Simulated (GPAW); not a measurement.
Computed results, one entry a study.

**A carbon nanotube (3, 3); one C replaced by Co: transmission at several levels**

The cell holds 144 atoms: 143 C and 1 Co. Cell: a = 12.068 Å, b = 12.068 Å, c = 29.514 Å, α = 90.0°, β = 90.0°, γ = 90.0°. Regions: left lead, 60 atoms (60 C); channel, 24 atoms (23 C and 1 Co); right lead, 60 atoms (60 C). Vacuum lies along a and b. The structure is stacked along c, and the current runs across the ab planes.

| Item | Value |
| --- | --- |
| method | GPAW LCAO, PAW setups; Landauer transmission from Green's functions with principal layers (ASE), zero bias (and 1 further level or step) |
| program | GPAW 26.7.0 |
| settings of one run | szp(dzp) basis, PBE, grid spacing 0.18 Å, smearing width 0.1 eV, energies (-2, 2, 0.05) eV, broadening 0.0001 eV, 1×1×3 SCF mesh, 15 k-points along the leads, period 7.37854 Å, temperature 300 K, bias (0.1, 0.2, 0.5, 1, 1.5, 2) V, collinear spin, repeats 2, starting moments on C and Co, summing to 4 μB |
| cost | 4 runs, 1.6 h in all on 1 thread of Arm Neoverse V1, shared host (the runs of this entry) |
| notes | The currents use the zero-bias T(E) throughout, which holds only while the bias is small against the distance to the nearest feature. One magnetic start was tried; another order may lie lower. |
| conductance | 1.60 G₀ |
| transmission at the Fermi level, mean of the spins | 1.61 |
| thermopower | -3.94 μV/K |

In the szp basis the junction conducts 1.60 G₀ at 300 K, with T = 1.61 as the mean of the two spins at the Fermi level; the sz basis reaches that conductance within 10 %. The geometry was built from estimated bond lengths and not relaxed, so the numbers describe this model structure.

[Hosts, paths, dates, database ids (printed as entryN), source tags and the programs' standing remarks are cut or masked in the printed files.]
